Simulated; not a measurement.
## Simulated STM of Fe(110)-(2x2)-Mn surface alloy

Wanted: filled- and empty-state images of Fe(110)-(2x2)-Mn surface alloy.

Calculated with an electronic-structure code; plane-wave DFT, PBE, built-in PAW, in the first sound run; inputs show where later runs differ.

## 1. Starting point

The cell holds 16 atoms: 15 Fe and 1 Mn. Its edges and angles: a = 4.971 Å, b = 4.971 Å, c = 23.500 Å, α = 90.0°, β = 90.0°, γ = 70.5°. Vacuum lies along c.

## 2. Relaxing the slab

The structure is relaxed first, because levels and dipoles at a surface follow the positions of the outer atoms.

File input.yaml:

```yaml
crystal:
  lattice:
    - [4.9709858177, 0.0, 0.0]
    - [1.6569952726, 4.6866903745, 0.0]
    - [0.0, 0.0, 23.500189386]
  atoms:
    - { symbol: Fe, position: [0.0, 0.0, 0.3616992127], spin: 2.5 }
    - { symbol: Fe, position: [0.0, 0.5, 0.3616992127], spin: 2.5 }
    - { symbol: Fe, position: [0.5, 0.0, 0.3616992127], spin: 2.5 }
    - { symbol: Fe, position: [0.5, 0.5, 0.3616992127], spin: 2.5 }
    - { symbol: Fe, position: [0.25, 0.25, 0.448055813], spin: 2.5 }
    - { symbol: Fe, position: [0.25, 0.75, 0.448055813], spin: 2.5 }
    - { symbol: Fe, position: [0.75, 0.25, 0.448055813], spin: 2.5 }
    - { symbol: Fe, position: [0.75, 0.75, 0.448055813], spin: 2.5 }
    - { symbol: Fe, position: [0.0, 0.0, 0.5344124134], spin: 2.5 }
    - { symbol: Fe, position: [0.0, 0.5, 0.5344124134], spin: 2.5 }
    - { symbol: Fe, position: [0.5, 0.0, 0.5344124134], spin: 2.5 }
    - { symbol: Fe, position: [0.5, 0.5, 0.5344124134], spin: 2.5 }
    - { symbol: Fe, position: [0.25, 0.25, 0.6207690137], spin: 2.5 }
    - { symbol: Fe, position: [0.25, 0.75, 0.6207690137], spin: 2.5 }
    - { symbol: Fe, position: [0.75, 0.25, 0.6207690137], spin: 2.5 }
    - { symbol: Mn, position: [0.75, 0.75, 0.6383007873], spin: 3.5 }
magnetization:
  spin_polarized: true
kpoints:
  mp_grid: { grid: [6, 6, 1] }
hamiltonian:
  xc: pbe
scf:
  occupations: { method: fermi_dirac, width: 0.1 }
  convergence: { dr2_threshold: 1.0e-08 }
efield:
  axis: 3
  dipole_correction: true
  ramp_position: 0.97
  ramp_width: 0.06
relax:
  f_tol: 0.015
  max_steps: 90
  constraints: [{ sites: [0, 1, 2, 3, 4, 5, 6, 7] }]
output:
  write_potential: true
  write_density: true
  volumetric_format: npy
```

The run is started by

```
$ dft run input.yaml --threads 4 --pin off --max-ram 12288MiB --backend cpu --events-out ev --progress --plain --runs-dir out
```

Numbers of over 12 decimals in the logs are rounded to 6 here.

The program printed:

```text
Engine: dft, aarch64-unknown-linux-gnu
Pseudopotentials: kind: paw
Pseudopotential: Fe, paw, valence charge 16, recommended cutoff 420 eV (normal), Fe.paw
Pseudopotential: Mn, paw, valence charge 15, recommended cutoff 420 eV (normal), Mn.paw
Functional definition: PBE
  parameter kappa = 0.804
  parameter beta = 0.066725
  exchange = pbe_x(kappa = kappa, mu = beta*pi^2/3)
  correlation = pbe_c(beta = beta)
Crystal: 16 atoms, lattice volume = 547.495 Å³
Basis set: ecut = 420 eV, 10759 PW (Γ), exchange–correlation on 72×72×320 points (8 copies of the dense FFT grid, shifted against one another)
Bands: 178, of which v1, the nominal top of the filled ones, is band 128 counted from 1 (127 counted from 0)
Symmetry: 4 space group operations
k-points: 13 of 36
Non-local potential: Fe, projectors of the file, l = 0: 3, l = 1: 2, l = 2: 3, l = 3: 1
Non-local potential: Mn, projectors of the file, l = 0: 3, l = 1: 2, l = 2: 3, l = 3: 1
PAW form: soft (Blöchl's): semilocal exchange-correlation on the pseudo side does not see the compensation charge
PAW one-centre angular grid: Fe, 590 points (default); XC on 64 Gauss nodes
PAW one-centre angular grid: Mn, 590 points (default); XC on 64 Gauss nodes
Initial density: superposition of atomic densities (neutral atoms: chi_scale 0, normalization atom)
Starting moments: Σ|m| = 41 μB on 16 of 16 sites
Initial wavefunctions: pseudopotential atomic-orbital guess
Functional: x = pbe(κ = 0.804, μ = 0.219515), c = pbe(β = 0.066725)
SCF iter   1: F=—  HF=-71095.358922 eV  |F-HF|=—  |Δ(HF+E_count)|=         —  Δρ=4.05e-2 (↑1.55e-2 ↓4.05e-2)  dr2=3.45e1  dr2_m=1.78e0  M=39.607 μB ∫|m|=40.036 μB  β_m=1.00  ethr=3.10e-3  p=-0.000 e·Å  D=-2.79e-6 V/Å  ΔV_dip=0.00 eV  dr2_dipole=7.81e-2  V_vac-E_F(+/−)=7.51/7.51 eV  ⟨swp⟩=9.3  Hψ=22965  notcnv=0  defer=186
Mixer restart at iter 1: flushing history
efield: sawtooth ramp at fractional position 0.9700 (set: `efield.ramp_position`, or a place that a band, a saddle search or an elastic batch's reference lends), width 0.0600; the density the first Hamiltonian is built on has a dipole p = -0.000 e·Å; the dipole correction subtracts the counter field D = -2.79e-6 V/Å, which shifts the + side's vacuum level by +0.00 eV against the − side's; the planar-averaged density in the ramp window peaks in size at 1.1e-5 e/Å³
preconditioner: auto → LDOS  [metal: Δε(μ)=0.007 eV  Ē_g=6.382 eV  σ=0.100 eV  W_gap=0.02  n_scr=116 (ndim 8)  ℏωp=17.9 eV  f_vac=0.578  D(μ)=22.55/eV (n_scr^D=188)]
spin=Collinear: LDOS preconditioning applied to the charge; magnetization (m = ρ↑ − ρ↓) channel mixes plain (no charge-response kernel on spin).
SCF iter   2: F=—  HF=-71090.834714 eV  |F-HF|=—  |Δ(HF+E_count)|=    4.52e0  Δρ=1.24e-2 (↑1.24e-2 ↓9.30e-3)  dr2=4.34e0  dr2_m=3.07e-1  M=39.726 μB ∫|m|=40.930 μB  β_m=0.34  ethr=3.10e-3  p=0.012 e·Å  D=4.04e-3 V/Å  ΔV_dip=-0.09 eV  dr2_dipole=1.13e-6  V_vac-E_F(+/−)=6.36/6.45 eV  ⟨swp⟩=2.7  Hψ=7822  notcnv=0  defer=440
density mixer auto → msr1: a metal under ldos (density of states about μ 3.01 of a free-electron gas's, 116 screened modes)
SCF iter   3: F=—  HF=-71094.709658 eV  |F-HF|=—  |Δ(HF+E_count)|=    3.87e0  Δρ=5.97e-3 (↑5.97e-3 ↓4.38e-3)  dr2=5.89e-1  dr2_m=6.69e-2  M=39.643 μB ∫|m|=41.090 μB  β_m=0.45  ethr=1.70e-3  p=0.019 e·Å  D=6.17e-3 V/Å  ΔV_dip=-0.15 eV  dr2_dipole=4.38e-3  V_vac-E_F(+/−)=5.61/5.75 eV  ⟨swp⟩=2.6  Hψ=7025  notcnv=0  defer=450
SCF iter   4: F=—  HF=-71097.585722 eV  |F-HF|=—  |Δ(HF+E_count)|=    2.88e0  Δρ=4.96e-3 (↑4.96e-3 ↓2.54e-3)  dr2=1.80e-1  dr2_m=4.80e-2  M=39.982 μB ∫|m|=41.550 μB  β_m=0.70  ethr=2.31e-4  p=0.024 e·Å  D=7.96e-3 V/Å  ΔV_dip=-0.19 eV  dr2_dipole=6.54e-3  V_vac-E_F(+/−)=4.98/5.17 eV  ⟨swp⟩=3.0  Hψ=8510  notcnv=0  defer=445
SCF iter   5: F=—  HF=-71098.553386 eV  |F-HF|=—  |Δ(HF+E_count)|=         —  Δρ=8.74e-3 (↑8.74e-3 ↓7.50e-3)  dr2=4.42e-2  dr2_m=3.25e-1  M=41.822 μB ∫|m|=43.392 μB  β_m=1.00  ethr=7.07e-5  p=0.022 e·Å  D=7.30e-3 V/Å  ΔV_dip=-0.17 eV  dr2_dipole=5.56e-3  V_vac-E_F(+/−)=4.66/4.83 eV  ⟨swp⟩=2.7  Hψ=9454  notcnv=0  defer=442  κ⁻¹=1.4e-3(r=3)
SCF iter   6: F=—  HF=-71098.520425 eV  |F-HF|=—  |Δ(HF+E_count)|=   3.30e-2  Δρ=3.72e-3 (↑3.72e-3 ↓1.71e-3)  dr2=1.47e-1  dr2_m=1.46e-2  M=41.565 μB ∫|m|=43.210 μB  β_m=0.70  ethr=1.96e-5  p=0.027 e·Å  D=8.88e-3 V/Å  ΔV_dip=-0.21 eV  dr2_dipole=3.79e-3  V_vac-E_F(+/−)=4.56/4.77 eV  ⟨swp⟩=2.7  Hψ=9465  notcnv=0  defer=449
SCF iter   7: F=—  HF=-71098.497142 eV  |F-HF|=—  |Δ(HF+E_count)|=   2.33e-2  Δρ=3.22e-3 (↑3.22e-3 ↓1.16e-3)  dr2=9.36e-2  dr2_m=1.25e-2  M=41.601 μB ∫|m|=43.239 μB  β_m=0.54  ethr=1.96e-5  p=0.021 e·Å  D=6.79e-3 V/Å  ΔV_dip=-0.16 eV  dr2_dipole=1.39e-2  V_vac-E_F(+/−)=4.61/4.77 eV  ⟨swp⟩=2.7  Hψ=9698  notcnv=0  defer=461
SCF iter   8: F=—  HF=-71098.485972 eV  |F-HF|=—  |Δ(HF+E_count)|=   1.12e-2  Δρ=5.24e-4 (↑5.24e-4 ↓4.89e-4)  dr2=9.04e-4  dr2_m=9.51e-4  M=41.518 μB ∫|m|=43.162 μB  β_m=0.62  ethr=1.96e-5  p=0.024 e·Å  D=8.00e-3 V/Å  ΔV_dip=-0.19 eV  dr2_dipole=8.70e-6  V_vac-E_F(+/−)=4.58/4.77 eV  ⟨swp⟩=2.1  Hψ=8535  notcnv=0  defer=454
SCF iter   9: F=—  HF=-71098.487845 eV  |F-HF|=—  |Δ(HF+E_count)|=   1.87e-3  Δρ=2.31e-4 (↑2.31e-4 ↓2.04e-4)  dr2=4.66e-4  dr2_m=1.40e-4  M=41.534 μB ∫|m|=43.181 μB  β_m=0.71  ethr=3.55e-7  p=0.024 e·Å  D=7.95e-3 V/Å  ΔV_dip=-0.19 eV  dr2_dipole=5.08e-5  V_vac-E_F(+/−)=4.58/4.76 eV  ⟨swp⟩=3.3  Hψ=8942  notcnv=0  defer=455
SCF iter  10: F=—  HF=-71098.488247 eV  |F-HF|=—  |Δ(HF+E_count)|=   4.02e-4  Δρ=1.90e-4 (↑1.90e-4 ↓7.50e-5)  dr2=1.84e-4  dr2_m=4.69e-5  M=41.529 μB ∫|m|=43.180 μB  β_m=0.58  ethr=1.83e-7  p=0.024 e·Å  D=7.97e-3 V/Å  ΔV_dip=-0.19 eV  dr2_dipole=3.90e-6  V_vac-E_F(+/−)=4.57/4.76 eV  ⟨swp⟩=2.2  Hψ=6894  notcnv=0  defer=455
SCF iter  11: F=—  HF=-71098.488238 eV  |F-HF|=—  |Δ(HF+E_count)|=   8.60e-6  Δρ=5.47e-5 (↑5.47e-5 ↓3.00e-5)  dr2=1.20e-5  dr2_m=7.40e-6  M=41.525 μB ∫|m|=43.177 μB  β_m=0.65  ethr=7.22e-8  p=0.024 e·Å  D=7.97e-3 V/Å  ΔV_dip=-0.19 eV  dr2_dipole=1.28e-7  V_vac-E_F(+/−)=4.57/4.76 eV  ⟨swp⟩=2.1  Hψ=6773  notcnv=0  defer=455
SCF iter  12: F=—  HF=-71098.488241 eV  |F-HF|=—  |Δ(HF+E_count)|=   3.11e-6  Δρ=1.98e-5 (↑1.98e-5 ↓1.61e-5)  dr2=2.07e-6  dr2_m=1.29e-6  M=41.527 μB ∫|m|=43.178 μB  β_m=0.83  ethr=4.70e-9  p=0.024 e·Å  D=7.97e-3 V/Å  ΔV_dip=-0.19 eV  dr2_dipole=2.21e-7  V_vac-E_F(+/−)=4.57/4.75 eV  ⟨swp⟩=2.3  Hψ=7037  notcnv=0  defer=454
[...]
SCF iter   7: F=—  HF=-71099.097026 eV  |F-HF|=—  |Δ(HF+E_count)|=   1.30e-6  Δρ=2.11e-5 (↑8.97e-6 ↓2.11e-5)  dr2=2.73e-6  dr2_m=8.28e-7  M=-33.313 μB ∫|m|=41.870 μB  β_m=0.66  ethr=2.15e-9  p=0.006 e·Å  D=2.14e-3 V/Å  ΔV_dip=-0.05 eV  dr2_dipole=1.18e-7  V_vac-E_F(+/−)=4.70/4.75 eV  ⟨swp⟩=2.7  Hψ=8601  notcnv=0  defer=454
SCF iter   8: F=—  HF=-71099.097025 eV  |F-HF|=—  |Δ(HF+E_count)|=   5.06e-7  Δρ=5.01e-6 (↑2.95e-6 ↓5.01e-6)  dr2=1.95e-7  dr2_m=3.71e-8  M=-33.313 μB ∫|m|=41.870 μB  β_m=0.62  ethr=1.07e-9  p=0.006 e·Å  D=2.14e-3 V/Å  ΔV_dip=-0.05 eV  dr2_dipole=3.08e-9  V_vac-E_F(+/−)=4.70/4.75 eV  ⟨swp⟩=2.3  Hψ=7856  notcnv=0  defer=454
SCF iter   9: F=—  HF=-71099.097025 eV  |F-HF|=—  |Δ(HF+E_count)|=   1.41e-7  Δρ=2.18e-6 (↑1.30e-6 ↓2.18e-6)  dr2=3.69e-8  dr2_m=8.63e-9  M=-33.313 μB ∫|m|=41.870 μB  β_m=0.57  ethr=7.66e-11  p=0.006 e·Å  D=2.14e-3 V/Å  ΔV_dip=-0.05 eV  dr2_dipole=1.14e-11  V_vac-E_F(+/−)=4.70/4.75 eV  ⟨swp⟩=3.0  Hψ=9273  notcnv=0  defer=454
SCF iter  10: F=—  HF=-71099.097025 eV  |F-HF|=—  |Δ(HF+E_count)|=   5.84e-8  Δρ=1.42e-6 (↑8.44e-7 ↓1.42e-6)  dr2=5.82e-9  dr2_m=4.89e-9  M=-33.313 μB ∫|m|=41.870 μB  β_m=0.66  ethr=1.45e-11  p=0.006 e·Å  D=2.14e-3 V/Å  ΔV_dip=-0.05 eV  dr2_dipole=1.20e-10  V_vac-E_F(+/−)=4.70/4.75 eV  ⟨swp⟩=2.8  Hψ=8070  notcnv=0  defer=453
SCF iter  11: F=—  HF=-71099.097025 eV  |F-HF|=—  |Δ(HF+E_count)|=   2.54e-8  Δρ=8.90e-7 (↑6.83e-7 ↓8.90e-7)  dr2=3.18e-9  dr2_m=2.34e-9  M=-33.313 μB ∫|m|=41.870 μB  β_m=0.74  ethr=2.28e-12  p=0.006 e·Å  D=2.14e-3 V/Å  ΔV_dip=-0.05 eV  dr2_dipole=3.69e-11  V_vac-E_F(+/−)=4.70/4.75 eV  ⟨swp⟩=3.1  Hψ=9497  notcnv=0  defer=453
SCF iter  12: F=-71099.097025 eV  HF=-71099.097025 eV  |F-HF|=7.65e-9  |Δ(HF+E_count)|=   8.28e-9  Δρ=9.48e-7 (↑9.48e-7 ↓4.95e-7)  dr2=9.35e-9  dr2_m=1.18e-9  M=-33.313 μB ∫|m|=41.870 μB  ethr=1.25e-12  p=0.006 e·Å  D=2.14e-3 V/Å  ΔV_dip=-0.05 eV  dr2_dipole=5.00e-10  V_vac-E_F(+/−)=4.70/4.75 eV  ⟨swp⟩=6.5  Hψ=27845  notcnv=0
the starting moments were not kept: 15 of 16 ended reversed and 1 kept their direction, counting a site from 0.1 μB. The largest reversed, site 1 (counted from 0, in the order of the report's site_moments_mub), started with +2.5 μB and closes at -2.7e0 μB in its sphere.
SCF 6 converged in 12 iterations: F = -71099.097025 eV  dr2 = 9.35e-9
relax step   6: F+E_penalty+E_count = -71099.09702525 eV  Δ(F+E_penalty+E_count) = -4.935e-3 eV  max|allowed force component| = 1.310e-2 eV/Å  Δτ_max = 0.0430 Å  (12 SCF iters, accepted)
NSCF: frozen V_eff on 13 k-points
the band table was solved once a step of the walk had ended and its energy, with any forces and stress, was formed, with the checks that follow a solve (22642 applications of the Hamiltonian). They found nothing against the state; the energy, forces and stress were not computed again (output.eigenvalues in the input reference)
WARN: The output density's exchange-correlation potential varies sharply where the density is thin. Do not read a vacuum level from v_tot or v_xc, or from such a field of the output density. On a cell that repeats whose density bears no net charge and no dipole along the vacuum's axis use v_es (v_loc + v_h of the components); under efield.dipole_correction with no amplitude use v_es + v_field, which holds any externa [...]
SCF converged after 12 iterations
Magnetization: -33.3127 μB (110.8437 up, 144.1563 down)
Absolute magnetization: 41.8707 μB (∫|ρ↑−ρ↓|, with the PAW one-centre terms)
Spin contamination: 3.7206 ħ² per cell (⟨S²⟩ above its minimum at these occupations)
Per-site moments (μB) at R_I (Å): [(-2.654267, 1.025266), (-2.659338, 1.025266), (-2.659338, 1.025266), (-2.654267, 1.025266), (-2.418714, 1.009861), (-2.390820, 1.018275), (-2.390820, 1.018275), (-2.429320, 1.021790), (-2.290526, 0.995480), (-2.224707, 0.998460), (-2.224707, 0.998460), (-2.290526, 0.995480), (-2.556490, 0.998460), (-2.441195, 0.995480), (-2.441195, 0.995480), (3.173487, 1.007930)]
Free energy (F): -71099.097025 eV
Harris-Foulkes:  -71099.097025 eV  (|F-HF|=7.65e-9)
Internal energy: -71098.553358 eV  (E = F + TS)
E sigma→0 (E₀):  -71098.825192 eV
Entropy (-TS):   -0.543667 eV (-33.979 meV/atom)
Fermi energy:    3.192781 eV
Dipole field:    D = 0.002125 V/Å  (p = 0.006431 e·Å, saw-weighted, corrected)
Work function:   Φ+ = 4.7018 eV   Φ− = 4.7517 eV
Levels:          The Fermi level and band energies are counted from a zero that moves with the ramp; work functions are not
--- Per-component energies (eV) ---
  E_band       = -7273.124441
  E_kinetic    = 5536.449625
  E_local      = -475033.844762  (includes V_loc(G=0)·N_el)
  E_nonlocal   = 3553.084337
  E_hartree    = 232943.441774
  E_xc         = -1865.439640
  E_vxc        = -2399.849333  (∫ρ·V_xc dr)
  E_paw        = -21815.467189  (= ΣΔE_a)
  E_vpaw       = -4815.998678  (= ΣTr[D̂ρ^β])
  E_aug_tail   = 0.012008  (compensation charges beyond the density's cutoff)
  E_efield     = 0.000007  (sawtooth field / dipole correction)
  E_vefield    = 0.135147  (∫n·V_field dr)
  E_ewald      = 185583.210482
  E_smearing   = -0.543667  (= −TS)
  E_closure    = -0.000000  (closes the sum)
  Σ components = -71099.097025   (vs F -71099.097025, Δ=0.00e0)
--- Forces (eV/Å), atoms counted from 1 ---
  atom   1  Fe    -0.01504468    -0.01063819     0.25541699
  atom   2  Fe    -0.00570173     0.00806347     0.26437256
  atom   3  Fe     0.00570173    -0.00806347     0.26437256
  atom   4  Fe     0.01504468     0.01063819     0.25541699
  atom   5  Fe     0.00000000    -0.00000000    -0.33180220
  atom   6  Fe     0.00000000    -0.00000000    -0.25366826
  atom   7  Fe    -0.00000000     0.00000000    -0.25366826
  atom   8  Fe    -0.00000000     0.00000000    -0.18839595
  atom   9  Fe     0.01309966     0.00926286     0.00360739
  atom  10  Fe     0.00006953    -0.00009832    -0.00388572
  atom  11  Fe    -0.00006953     0.00009832    -0.00388572
  atom  12  Fe    -0.01309966    -0.00926286     0.00360739
  atom  13  Fe    -0.00000000     0.00000000    -0.01097051
  atom  14  Fe     0.00000000    -0.00000000     0.00193827
  atom  15  Fe     0.00000000    -0.00000000     0.00193827
  atom  16  Mn     0.00000000     0.00000000    -0.00437335
  max |Σ_I F_I| component: 2.04e-5 eV/Å
--- Band table (eV; the first three rows and the last of 26) ---
  k-point 0 ↑: bands = [... 124 lower, 4.7119, 4.7146, 4.7396, 4.7742, 4.7813, 4.8117, 4.8171, 4.8172, ... 46 higher]
  k-point 1 ↑: bands = [... 124 lower, 4.5957, 4.6380, 4.6650, 4.7082, 4.7525, 4.7722, 4.8079, 4.8212, ... 46 higher]
  k-point 2 ↑: bands = [... 124 lower, 4.4716, 4.5076, 4.5405, 4.5760, 4.6041, 4.6187, 4.6500, 4.6769, ... 46 higher]
  k-point 12 ↓: bands = [... 124 lower, 1.7320, 1.8085, 1.8309, 1.8778, 1.8959, 1.9788, 1.9807, 2.0551, ... 46 higher]
--- Relaxed structure (6 steps of the walk, 6 accepted, 0 SCFs on fresh bases) ---
  F+E_penalty+E_count = -71099.09702525 eV   max|allowed force component| = 1.310e-2 eV/Å
  atoms:
    - { symbol: Fe, position: [0.0, 0.0, 0.361699] }
    - { symbol: Fe, position: [0.0, 0.500000, 0.361699] }
    - { symbol: Fe, position: [0.5, 0, 0.361699] }
    - { symbol: Fe, position: [0.5, 0.5, 0.361699] }
    - { symbol: Fe, position: [0.25, 0.25, 0.448055813] }
    - { symbol: Fe, position: [0.250000, 0.75, 0.448055813] }
    - { symbol: Fe, position: [0.750000, 0.25, 0.448055813] }
    - { symbol: Fe, position: [0.75, 0.750000, 0.448055813] }
    - { symbol: Fe, position: [-0.00162711, -0.00162711, 0.533526] }
    - { symbol: Fe, position: [0.00432294, 0.495677, 0.533213] }
    - { symbol: Fe, position: [0.495677, 0.00432294, 0.533213] }
    - { symbol: Fe, position: [0.501627, 0.501627, 0.533526] }
    - { symbol: Fe, position: [0.25, 0.25, 0.616926] }
    - { symbol: Fe, position: [0.250000, 0.75, 0.616089] }
    - { symbol: Fe, position: [0.750000, 0.25, 0.616089] }
    - { symbol: Mn, position: [0.75, 0.750000, 0.616593] }
```

Elapsed: 14 min, on 4 threads of Arm Neoverse V1, shared host; peak memory 3.7 GiB.

The steps of the relaxation:

| step | energy less that of the first step (eV) | largest force component (eV/Å) |
| --- | --- | --- |
| 1 | 0.0000 | 0.7600 |
| 2 | -0.2174 | 0.4965 |
| 3 | -0.2945 | 0.1116 |
| 4 | -0.3030 | 0.1049 |
| 5 | -0.3094 | 0.1109 |
| 6 | -0.3143 | 0.0131 |

The run keeps the 4 symmetry operations that it works with, so distortions that break them were not tested.

The atoms that moved most (Å):

| atom | dx | dy | dz | length |
| --- | --- | --- | --- | --- |
| Mn16 | 0.000 | 0.000 | -0.510 | 0.510 |
| Fe14 | 0.000 | 0.000 | -0.110 | 0.110 |
| Fe15 | 0.000 | 0.000 | -0.110 | 0.110 |
| Fe13 | 0.000 | 0.000 | -0.090 | 0.090 |
| Fe10 | 0.014 | -0.020 | -0.028 | 0.038 |
| Fe11 | -0.014 | 0.020 | -0.028 | 0.038 |
| Fe12 | 0.011 | 0.008 | -0.021 | 0.025 |
| Fe9 | -0.011 | -0.008 | -0.021 | 0.025 |

This step gave:

```
energy at zero smearing        : -71098.8252 eV
total moment                   : -33.31 μB
work function, upper face      : 4.702 eV
work function, lower face      : 4.752 eV
dipole along the normal        : 0.006431 e·Å
step between the vacuum levels : -0.04997 eV
```

Site moment by atom:

| atom | site moment (μB) |
| --- | --- |
| Fe1 | -2.65 |
| Fe2 | -2.66 |
| Fe3 | -2.66 |
| Fe4 | -2.65 |
| Fe5 | -2.42 |
| Fe6 | -2.39 |
| Fe7 | -2.39 |
| Fe8 | -2.43 |
| Fe9 | -2.29 |
| Fe10 | -2.22 |
| Fe11 | -2.22 |
| Fe12 | -2.29 |
| Fe13 | -2.56 |
| Fe14 | -2.44 |
| Fe15 | -2.44 |
| Mn16 | 3.17 |

The relaxation took 6 steps and lowered the energy by 0.31 eV; the largest force on the free atoms ends at 0.013 eV/Å.

The work function of the upper face is 4.70 eV.

(Part 1 of 4 ends here.)

[Logs are printed without paths, hosts, clocks, repeated set-up lines and the standing remarks that a program may print on its own settings, such as how far it seeks lower states.]

[Hosts, paths, dates, database ids (printed as entryN), source tags and the programs' standing remarks are cut or masked in the printed files.]
